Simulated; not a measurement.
Entries from a set of simulations; values are calculated unless marked as measured. Some values are withheld and marked by numbers in brackets.

**The (100) face of fcc Cu (8-atom slab): surface electronic structure**

The cell holds 8 atoms: 8 Cu. Cell: a = 2.556 Å, b = 2.556 Å, c = 26.652 Å, α = 90.0°, β = 90.0°, γ = 90.0°. It derives from Cu. How the cell was made: stoichiometric; both faces alike; layers: 8.; then relaxed. Regions: L1, 1 atom (1 Cu); L2, 1 atom (1 Cu); L3, 1 atom (1 Cu); mid, 2 atoms (2 Cu); rest, 3 atoms (3 Cu). Vacuum lies along c.

* method: DFT, PBEsol, plane-wave PAW, scalar-relativistic; PAW set soft_1
* program: unnamed code
* settings of one run: cutoff 420 eV, 14×14×1 k-mesh, Fermi-Dirac occupations, smearing width 0.05 eV, photon energies (21.2, 60, 1486.7, 2150, 5414.7) eV, gaussian fwhm 0.1 eV, lorentzian fwhm at zero 0.05 eV, lorentzian slope 0.05 eV per eV, sample temperature 20 K, light linear, analyser angle 54.7 deg from the beam (unpolarised) or the polarisation (linear), emission gaussian fwhm 0.2 eV, emission angle 45 deg from the normal, DOS method Gaussian, spectral half width 0.05 eV, supercell matrix ([1, 0, 0], [0, 1, 0], [0, 0, 1]), primitive lattice ([2.556191, 0.0, 0.0], [0.0, 2.556191, 0.0], [0.0, 0.0, 26.6525]) Å, paw, PAW set soft 1
* cost: 2 runs, 44 s in all on 4 threads of AMD EPYC 7B13 (Zen 3), shared host (the runs of this entry)
* notes: The program’s warnings: xc potential rough in thin density
* work function: [1]
* Cu 3d centre of the filled part above −10 eV, from the plotted curve, middle: -2.89 eV
* Cu 3d centre of the filled part above −10 eV, from the plotted curve, layer 1: -2.44 eV
* Cu 3d centre of the filled part above −10 eV, from the plotted curve, layer 3: -2.93 eV

## The (100) face of fcc Cu (10-atom slab): surface electronic structure

The cell holds 10 atoms: 10 Cu. Cell: a = 2.556 Å, b = 2.556 Å, c = 30.267 Å, α = 90.0°, β = 90.0°, γ = 90.0°. It derives from Cu. How the cell was made: stoichiometric; both faces alike; layers: 10.; then relaxed. Regions: L1, 1 atom (1 Cu); L2, 1 atom (1 Cu); L3, 1 atom (1 Cu); mid, 2 atoms (2 Cu); rest, 5 atoms (5 Cu). Vacuum lies along c.

```xyz
10
Lattice="2.5562 0.0000 0.0000 0.0000 2.5562 0.0000 0.0000 0.0000 30.2675" Properties=species:S:1:pos:R:3
Cu    0.0000    0.0000   23.0255
Cu    1.2781    1.2781   21.3344
Cu    0.0000    0.0000   19.5845
Cu    1.2781    1.2781   17.8450
Cu    0.0000    0.0000   16.0375
Cu    1.2781    1.2781   14.2300
Cu    0.0000    0.0000   12.4225
Cu    1.2781    1.2781   10.6830
Cu    0.0000    0.0000    8.9331
Cu    1.2781    1.2781    7.2420
```

| Item | Value |
| --- | --- |
| method | DFT, PBEsol, plane-wave PAW, scalar-relativistic; PAW set soft_1 |
| program | unnamed code |
| settings of one run | cutoff 420 eV, 14×14×1 k-mesh, Fermi-Dirac occupations, smearing width 0.05 eV, photon energies (21.2, 100, 1486.7, 9251.7) eV, gaussian fwhm 0.6 eV, lorentzian fwhm at zero 0.05 eV, lorentzian slope 0.05 eV per eV, sample temperature 20 K, light linear, analyser angle 10 deg from the beam (unpolarised) or the polarisation (linear), emission gaussian fwhm 0.5 eV, emission angle 30 deg from the normal, DOS method Gaussian, spectral half width 0.05 eV, supercell matrix ([1, 0, 0], [0, 1, 0], [0, 0, 1]), primitive lattice ([2.556191, 0.0, 0.0], [0.0, 2.556191, 0.0], [0.0, 0.0, 30.2675]) Å, paw, PAW set soft 1 |
| cost | 2 runs, 62 s in all on 4 threads of AMD EPYC 7B13 (Zen 3), shared host (the runs of this entry) |
| notes | The program’s warnings: xc potential rough in thin density |
| work function | [2] |
| Cu 3d centre of the filled part above −10 eV, from the plotted curve, middle | -2.83 eV |
| Cu 3d centre of the filled part above −10 eV, from the plotted curve, layer 1 | -2.45 eV |
| Cu 3d centre of the filled part above −10 eV, from the plotted curve, layer 3 | -2.92 eV |

Fill in the bracketed values.

[1] work function (Cu): 4.65 eV. The Fermi level of the (100) face of fcc Cu (8-atom slab) lies 4.65 eV below the vacuum.
[2] work function (Cu): 4.66 eV. The Fermi level of the (100) face of fcc Cu (10-atom slab) lies 4.66 eV below the vacuum.

[Logs are printed without paths, hosts, clocks, repeated set-up lines and the standing remarks that a program may print on its own settings, such as how far it seeks lower states.]

[Hosts, paths, dates, database ids (printed as entryN), source tags and the programs' standing remarks are cut or masked in the printed files.]

[Maps of the electrostatic potential energy from the program leave out the sawtooth potential of an applied field or a dipole correction, so their vacuum need not be flat; work functions include it.]
